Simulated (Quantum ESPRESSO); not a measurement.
# PbF2 (fluorite type): gap and tunnelling decay against the lattice constant, part 3 of 4

Wanted: energy, gap and decay constants of PbF2 (fluorite type) over a range of lattice constants.

Quantum ESPRESSO 7.5; plane-wave DFT, PBE, GBRV ultrasoft pseudopotentials.

So far: The starting structure; Self-consistent run, a = 5.569 Å; Complex band structure, a = 5.569 Å; Self-consistent run, a = 5.747 Å.

## 5. Complex band structure, a = 5.747 Å

Level of this step: complex band structure by pwcond; plane-wave DFT, PBE, GBRV ultrasoft pseudopotentials (Quantum ESPRESSO).

Contents of a1.cbs.in:

```
&inputcond
  outdir = './out'
  prefixl = 'a1.scf'
  band_file = 'a1.cbs'
  ikind = 0
  ewind = 4.0
  epsproj = 1e-05
  nz1 = 7
  energy0 = 9.99
  denergy = -0.37
/
3
  0.00000000 0.00000000 1.00000000
  0.50000000 0.00000000 1.00000000
  0.50000000 0.50000000 1.00000000
31
```

Started as:

```bash
$ OMP_NUM_THREADS=1 mpirun -n 4 pwcond.x -in a1.cbs.in > a1.cbs.out
```

The log of the run:

```text
[banner, memory and clock lines left out]
Program PWCOND v.7.5 starts
[citation notice left out]

[...]
./out/a1.scf.save/

[...]
negative rho (up, down):  2.627E-02 0.000E+00
     Reading collected, re-writing distributed wavefunctions

===== INPUT FILE containing the left lead =====

     GEOMETRY:

     lattice parameter (alat)  =       7.6794  a.u.
     the volume                =     640.4573 (a.u.)^3
     the cross section         =      58.9726 (a.u.)^2
     l of the unit cell        =       1.4142 (alat)
[...]
0.2711429   0.0000000   9.6200000
 Left moving states:
   k1(2pi/a)   k2(2pi/a)   E-Ef (eV)
  -0.2711429   0.0000000   9.6200000
[... further energies and points left out ...]
---  E-Ef =   -0.7400000  k =    0.5000000   0.5000000
---  ie =         30  ik =          3
 Nchannels of the left tip =            0
 Right moving states:
   k1(2pi/a)   k2(2pi/a)   E-Ef (eV)
 Left moving states:
   k1(2pi/a)   k2(2pi/a)   E-Ef (eV)

---  E-Ef =   -1.1100000  k =    0.5000000   0.5000000
---  ie =         31  ik =          3
 Nchannels of the left tip =            0
 Right moving states:
   k1(2pi/a)   k2(2pi/a)   E-Ef (eV)
 Left moving states:
   k1(2pi/a)   k2(2pi/a)   E-Ef (eV)

[...]
```

Run time: 66 s. Hardware: 4 MPI ranks of AMD EPYC 9R45, shared host; peak memory 0.32 GiB; 4.4 min of CPU time.

Numbers from this step:

| Item | Value |
| --- | --- |
| peak of the smallest κ at the zone centre | 0.635 Å⁻¹ |
| energy of the peak at the zone centre | 1.48 eV |

K across = (0, 0) in the cell's reciprocal vectors; values within 0.0025 1/Å of each other count once, columns are sorted by size at each energy, a dash where no further value was kept. Im kz of the slowest decaying states against energy, zero at the highest filled level of the SCF mesh:

```tsv
energy (eV)	decay 1 (Å⁻¹)	decay 2 (Å⁻¹)	decay 3 (Å⁻¹)
-1.11	0.569	0.695	0.868
-0.74	0.633	0.716	0.954
-0.37	0.681	0.733	1.02
0.00	0.198	0.72	0.747
0.37	0.357	0.751	0.756
0.74	0.469	0.762	0.776
1.11	0.618	0.673	0.764
1.48	0.635	0.764	0.814
1.85	0.617	0.761	0.828
2.22	0.593	0.755	0.839
2.59	0.563	0.746	0.848
2.96	0.525	0.734	0.855
3.33	0.479	0.718	0.86
3.70	0.42	0.7	0.864
4.07	0.335	0.677	0.865
4.44	0.284	0.649	0.866
4.81	0.378	0.616	0.865
5.18	0.401	0.576	0.863
5.55	0.406	0.525	0.859
5.92	0.401	0.46	0.854
6.29	0.369	0.39	0.848
6.66	0.215	0.372	0.841
7.03	0.112	0.347	0.833
7.40	0.173	0.315	0.823
7.77	0.204	0.274	0.813
8.14	0.219	0.801	1.03
8.51	0.134	0.227	0.344
8.88	0.226	0.514	0.773
9.25	0.217	0.644	0.757
9.62	0.2	0.739	0.765
9.99	0.174	0.72	0.925
```

## 6. SCF with pw.x, a = 5.925 Å

Contents of a2.scf.in:

```
&control
  prefix = 'a2.scf'
  outdir = './out'
  pseudo_dir = './pseudo'
  calculation = 'scf'
  tprnfor = .true.
/
&system
  ibrav = 0
  nat = 6
  ntyp = 2
  ecutwfc = 40
  ecutrho = 200
  occupations = 'fixed'
  nbnd = 32
/
&electrons
  conv_thr = 1e-09
  mixing_beta = 0.6
  electron_maxstep = 120
/
ATOMIC_SPECIES
  Pb  207.2000  pb_pbe_v1.uspp.F.UPF
  F   18.9984  f_pbe_v1.4.uspp.F.UPF
CELL_PARAMETERS angstrom
  4.18960767853029 0.00000000000000 0.00000000000000
  0.00000000000000 4.18960767853029 0.00000000000000
  0.00000000000000 0.00000000000000 5.92500000000000
ATOMIC_POSITIONS crystal
  Pb  0.000000000000 0.000000000000 0.000000000000
  F   0.500000000000 0.000000000000 0.250000000000
  F   0.000000000000 0.500000000000 0.250000000000
  Pb  0.500000000000 0.500000000000 0.500000000000
  F   0.500000000000 0.000000000000 0.750000000000
  F   0.000000000000 0.500000000000 0.750000000000
K_POINTS automatic
  6 6 6 0 0 0
```

Started as:

```bash
$ OMP_NUM_THREADS=1 mpirun -n 4 pw.x -nk 4 -in a2.scf.in > a2.scf.out
```

The log of the run:

```text
[banner, memory and clock lines left out]
Program PWSCF v.7.5 starts
[...]
Message from routine setup:
[...]
number of electrons       =        56.00
     number of Kohn-Sham states=           32
     kinetic-energy cutoff     =      40.0000  Ry
     charge density cutoff     =     200.0000  Ry
[...]
number of k points=    40
[...]
Dense  grid:    33671 G-vectors     FFT dimensions: (  36,  36,  54)
[...]
negative rho (up, down):  2.816E-02 0.000E+00
     Starting wfcs are   34 randomized atomic wfcs
[...]
negative rho (up, down):  2.578E-02 0.000E+00
[...]
estimated scf accuracy    <       0.99830921 Ry
[...]
negative rho (up, down):  2.635E-02 0.000E+00
[...]
estimated scf accuracy    <       0.85642219 Ry
[...]
negative rho (up, down):  2.577E-02 0.000E+00
[...]
estimated scf accuracy    <       0.00747587 Ry
[...]
negative rho (up, down):  2.584E-02 0.000E+00
[...]
estimated scf accuracy    <       0.00109518 Ry
[...]
negative rho (up, down):  2.585E-02 0.000E+00
[...]
estimated scf accuracy    <       0.00013743 Ry
[...]
negative rho (up, down):  2.595E-02 0.000E+00
[...]
estimated scf accuracy    <       0.00001559 Ry
[...]
negative rho (up, down):  2.605E-02 0.000E+00
[...]
estimated scf accuracy    <       0.00000588 Ry
[...]
negative rho (up, down):  2.607E-02 0.000E+00
[...]
estimated scf accuracy    <       0.00000013 Ry
[...]
negative rho (up, down):  2.607E-02 0.000E+00
[...]
estimated scf accuracy    <       0.00000004 Ry
[...]
negative rho (up, down):  2.606E-02 0.000E+00
[...]
estimated scf accuracy    <       0.00000002 Ry
[...]
negative rho (up, down):  2.606E-02 0.000E+00
[...]
estimated scf accuracy    <          3.4E-09 Ry
[...]
negative rho (up, down):  2.606E-02 0.000E+00
[...]
highest occupied, lowest unoccupied level (ev):     5.1940    9.6151
!    total energy              =    -523.19783849 Ry
     estimated scf accuracy    <          9.0E-11 Ry
[...]
one-electron contribution =    -164.89165115 Ry
     hartree contribution      =     122.01064887 Ry
     xc contribution           =    -164.31057339 Ry
     ewald contribution        =    -316.00626283 Ry
     convergence has been achieved in  12 iterations
     negative rho (up, down):  2.606E-02 0.000E+00
[...]
Total force =     0.000000     Total SCF correction =     0.000000
[...]
```

Wall time 11 s (4 MPI ranks); peak memory 0.43 GiB; 44 s of CPU time.

This step gave:

| Item | Value |
| --- | --- |
| free energy | -7118.4692 eV |
| valence top, on the run's zero | 5.194 eV |
| conduction bottom, on the run's zero | 9.615 eV |
| gap by band count | 4.421 eV |

The run needed 12 iterations to bring the estimated error under 1e-09 Ry.

## 7. Complex band structure, a = 5.925 Å

a2.cbs.in is the input of step 5 with these lines changed:

```diff
@@ -2,4 +2,4 @@
   outdir = './out'
-  prefixl = 'a1.scf'
-  band_file = 'a1.cbs'
+  prefixl = 'a2.scf'
+  band_file = 'a2.cbs'
   ikind = 0
```

Started as:

```bash
$ OMP_NUM_THREADS=1 mpirun -n 4 pwcond.x -in a2.cbs.in > a2.cbs.out
```

The log of the run:

```text
[banner, memory and clock lines left out]
Program PWCOND v.7.5 starts
[citation notice left out]

[...]
./out/a2.scf.save/

[...]
negative rho (up, down):  2.606E-02 0.000E+00
     Reading collected, re-writing distributed wavefunctions

===== INPUT FILE containing the left lead =====

     GEOMETRY:

     lattice parameter (alat)  =       7.9172  a.u.
     the volume                =     701.8296 (a.u.)^3
     the cross section         =      62.6822 (a.u.)^2
     l of the unit cell        =       1.4142 (alat)
[...]
0.2453020   0.0000000   9.6200000
 Left moving states:
   k1(2pi/a)   k2(2pi/a)   E-Ef (eV)
  -0.2453020   0.0000000   9.6200000
[... further energies and points left out ...]
---  E-Ef =   -0.7400000  k =    0.5000000   0.5000000
---  ie =         30  ik =          3
 Nchannels of the left tip =            0
 Right moving states:
   k1(2pi/a)   k2(2pi/a)   E-Ef (eV)
 Left moving states:
   k1(2pi/a)   k2(2pi/a)   E-Ef (eV)

---  E-Ef =   -1.1100000  k =    0.5000000   0.5000000
---  ie =         31  ik =          3
 Nchannels of the left tip =            0
 Right moving states:
   k1(2pi/a)   k2(2pi/a)   E-Ef (eV)
 Left moving states:
   k1(2pi/a)   k2(2pi/a)   E-Ef (eV)

[...]
```

The job ended after 68 s (4 MPI ranks; peak memory 0.33 GiB).

Numbers from this step:

```
peak of the smallest κ at the zone centre : 0.659 Å⁻¹
```

K across = (0, 0) in the cell's reciprocal vectors; values within 0.0025 1/Å of each other count once, columns are sorted by size at each energy, a dash where no further value was kept. Table of Im kz of the slowest decaying states by energy, zero at the highest filled level of the SCF mesh:

```tsv
energy (eV)	decay 1 (Å⁻¹)	decay 2 (Å⁻¹)	decay 3 (Å⁻¹)
-1.11	0.411	0.659	0.678
-0.74	0.523	0.688	0.837
-0.37	0.598	0.713	0.937
0.00	0.203	0.653	0.732
0.37	0.373	0.696	0.747
0.74	0.485	0.73	0.758
1.11	0.61	0.725	0.757
1.48	0.659	0.767	0.78
1.85	0.643	0.767	0.798
2.22	0.62	0.763	0.813
2.59	0.591	0.756	0.824
2.96	0.556	0.746	0.834
3.33	0.512	0.732	0.841
3.70	0.457	0.715	0.845
4.07	0.379	0.693	0.849
4.44	0.352	0.667	0.85
4.81	0.427	0.634	0.85
5.18	0.445	0.594	0.848
5.55	0.448	0.542	0.845
5.92	0.443	0.475	0.841
6.29	0.377	0.43	0.835
6.66	0.199	0.412	0.828
7.03	0.125	0.388	0.82
7.40	0.181	0.358	0.81
7.77	0.209	0.32	0.799
8.14	0.224	0.272	0.334
8.51	0.206	0.228	0.53
8.88	0.092	0.224	0.677
9.25	0.212	0.741	0.822
9.62	0.191	0.722	0.979
9.99	0.157	0.701	0.967
```

K across = (1/2, 0) in the cell's reciprocal vectors; values within 0.0025 1/Å of each other count once, columns are sorted by size at each energy, a dash where no further value was kept. Table of Im kz of the slowest decaying states by energy, zero at the highest filled level of the SCF mesh:

```tsv
energy (eV)	decay 1 (Å⁻¹)	decay 2 (Å⁻¹)	decay 3 (Å⁻¹)
-1.11	0.296	0.652	0.742
-0.74	0.31	0.679	0.812
0.00	0.137	0.141	0.721
0.37	0.44	0.738	0.932
1.11	0.654	0.767	0.973
1.48	0.715	0.78	0.987
2.22	0.776	0.804	1.00
2.59	0.773	0.815	1.01
2.96	0.746	0.825	1.01
3.70	0.629	0.841	1.00
4.07	0.543	0.845	0.995
4.81	0.272	0.842	0.973
5.18	0.835	0.958	1.39
5.92	0.18	0.813	0.913
6.29	0.174	0.798	0.881
6.66	0.093	0.781	0.836
7.40	0.628	0.738	1.32
7.77	0.113	0.487	0.713
8.51	0.299	0.653	0.869
8.88	0.342	0.618	0.952
9.62	0.393	0.534	1.09
9.99	0.408	0.484	1.15
```

K across = (1/2, 1/2) in the cell's reciprocal vectors; values within 0.0025 1/Å of each other count once, columns are sorted by size at each energy, a dash where no further value was kept. Im kz of the slowest decaying states against energy, zero at the highest filled level of the SCF mesh:

```tsv
energy (eV)	decay 1 (Å⁻¹)	decay 2 (Å⁻¹)	decay 3 (Å⁻¹)
-1.11	0.258	0.506	0.886
-0.74	0.33	0.455	1.09
-0.37	0.337	0.34	0.377
0.00	0.41	1.30	1.31
0.37	0.431	0.436	1.37
0.74	0.445	0.555	1.43
1.11	0.451	0.633	1.46
1.48	0.45	0.693	1.43
1.85	0.443	0.742	1.41
2.22	0.43	0.785	1.39
2.59	0.409	0.824	1.37
2.96	0.38	0.861	1.34
3.33	0.341	0.896	1.29
3.70	0.287	0.93	1.24
4.07	0.207	0.963	1.18
4.44	0.995	1.12	-
4.81	1.01	1.07	1.25
5.18	0.961	1.08	-
5.55	0.882	1.12	-
5.92	0.793	1.15	-
6.29	0.693	1.18	1.19
6.66	0.578	1.16	1.22
7.03	0.435	1.14	1.26
7.40	0.204	0.208	1.13
7.77	1.11	1.32	1.39
8.14	0.15	1.09	-
8.51	0.164	0.232	1.07
8.88	0.085	0.282	1.05
9.25	0.317	1.04	1.28
9.62	0.341	1.02	1.26
9.99	0.358	1.00	1.23
```

## 8. Self-consistent run, a = 6.102 Å

a3.scf.in is the input of step 6 with these lines changed:

```diff
@@ -1,3 +1,3 @@
 &control
-  prefix = 'a2.scf'
+  prefix = 'a3.scf'
   outdir = './out'
@@ -25,5 +25,5 @@
 CELL_PARAMETERS angstrom
-  4.18960767853029 0.00000000000000 0.00000000000000
-  0.00000000000000 4.18960767853029 0.00000000000000
-  0.00000000000000 0.00000000000000 5.92500000000000
+  4.31476557880031 0.00000000000000 0.00000000000000
+  0.00000000000000 4.31476557880031 0.00000000000000
+  0.00000000000000 0.00000000000000 6.10200000000000
 ATOMIC_POSITIONS crystal
```

Started as:

```bash
$ OMP_NUM_THREADS=1 mpirun -n 4 pw.x -nk 4 -in a3.scf.in > a3.scf.out
```

The log of the run:

```text
[banner, memory and clock lines left out]
Program PWSCF v.7.5 starts
[...]
Message from routine setup:
[...]
number of electrons       =        56.00
     number of Kohn-Sham states=           32
     kinetic-energy cutoff     =      40.0000  Ry
     charge density cutoff     =     200.0000  Ry
[...]
number of k points=    40
[...]
Dense  grid:    36443 G-vectors     FFT dimensions: (  40,  40,  54)
[...]
negative rho (up, down):  2.834E-02 0.000E+00
     Starting wfcs are   34 randomized atomic wfcs
[...]
negative rho (up, down):  2.491E-02 0.000E+00
[...]
estimated scf accuracy    <       1.09396697 Ry
[...]
negative rho (up, down):  2.559E-02 0.000E+00
[...]
estimated scf accuracy    <       1.07715949 Ry
[...]
negative rho (up, down):  2.475E-02 0.000E+00
[...]
estimated scf accuracy    <       0.00967397 Ry
[...]
negative rho (up, down):  2.486E-02 0.000E+00
[...]
estimated scf accuracy    <       0.00120797 Ry
[...]
negative rho (up, down):  2.485E-02 0.000E+00
[...]
estimated scf accuracy    <       0.00015787 Ry
[...]
negative rho (up, down):  2.499E-02 0.000E+00
[...]
estimated scf accuracy    <       0.00001594 Ry
[...]
negative rho (up, down):  2.507E-02 0.000E+00
[...]
estimated scf accuracy    <       0.00000109 Ry
[...]
negative rho (up, down):  2.507E-02 0.000E+00
[...]
estimated scf accuracy    <       0.00000028 Ry
[...]
negative rho (up, down):  2.507E-02 0.000E+00
[...]
estimated scf accuracy    <          2.4E-09 Ry
[...]
negative rho (up, down):  2.507E-02 0.000E+00
[...]
estimated scf accuracy    <          1.6E-09 Ry
[...]
negative rho (up, down):  2.507E-02 0.000E+00
[...]
highest occupied, lowest unoccupied level (ev):     3.9195    8.3083
!    total energy              =    -523.19557746 Ry
     estimated scf accuracy    <          1.1E-11 Ry
[...]
one-electron contribution =    -179.34460924 Ry
     hartree contribution      =     127.11714579 Ry
     xc contribution           =    -164.12820787 Ry
     ewald contribution        =    -306.83990614 Ry
     convergence has been achieved in  11 iterations
     negative rho (up, down):  2.507E-02 0.000E+00
[...]
Total force =     0.000000     Total SCF correction =     0.000000
[...]
```

It took 11 s on 4 MPI ranks; peak memory 0.45 GiB.

Numbers from this step:

```
free energy                          : -7118.4385 eV
valence top, on the run's zero       : 3.919 eV
conduction bottom, on the run's zero : 8.308 eV
gap by band count                    : 4.389 eV
```

## 9. Complex bands with pwcond.x, a = 6.102 Å

a3.cbs.in is the input of step 7 with these lines changed:

```diff
@@ -2,4 +2,4 @@
   outdir = './out'
-  prefixl = 'a2.scf'
-  band_file = 'a2.cbs'
+  prefixl = 'a3.scf'
+  band_file = 'a3.cbs'
   ikind = 0
```

Started as:

```bash
$ OMP_NUM_THREADS=1 mpirun -n 4 pwcond.x -in a3.cbs.in > a3.cbs.out
```

The log of the run:

```text
[banner, memory and clock lines left out]
Program PWCOND v.7.5 starts
[citation notice left out]

[...]
./out/a3.scf.save/

[...]
negative rho (up, down):  2.507E-02 0.000E+00
     Reading collected, re-writing distributed wavefunctions

===== INPUT FILE containing the left lead =====

     GEOMETRY:

     lattice parameter (alat)  =       8.1537  a.u.
     the volume                =     766.6254 (a.u.)^3
     the cross section         =      66.4832 (a.u.)^2
     l of the unit cell        =       1.4142 (alat)
[...]
---  E-Ef =   -0.7400000  k =    0.5000000   0.5000000
---  ie =         30  ik =          3
 Nchannels of the left tip =            0
 Right moving states:
   k1(2pi/a)   k2(2pi/a)   E-Ef (eV)
 Left moving states:
   k1(2pi/a)   k2(2pi/a)   E-Ef (eV)

---  E-Ef =   -1.1100000  k =    0.5000000   0.5000000
---  ie =         31  ik =          3
 Nchannels of the left tip =            2
 Right moving states:
   k1(2pi/a)   k2(2pi/a)   E-Ef (eV)
   0.0626736  -0.0000000  -1.1100000
   0.0670755   0.0000000  -1.1100000
 Left moving states:
   k1(2pi/a)   k2(2pi/a)   E-Ef (eV)
  -0.0626736  -0.0000000  -1.1100000
  -0.0670755   0.0000000  -1.1100000

[...]
```

Run time: 97 s. Hardware: 4 MPI ranks; peak memory 0.4 GiB; 6.5 min of CPU time.

The run finished, but its numbers are not taken as the system's. The fault: open channels inside the gap, a failure of the reduced basis.

[end of part 3 of 4]

[Logs are printed without paths, hosts, clocks, repeated set-up lines and the standing remarks that a program may print on its own settings, such as how far it seeks lower states.]

[Hosts, paths, dates, database ids (printed as entryN), source tags and the programs' standing remarks are cut or masked in the printed files.]

[Maps of the electrostatic potential energy from the unnamed code leave out the sawtooth potential of an applied field or a dipole correction, so their vacuum need not be flat; planar profiles and work functions include it.]
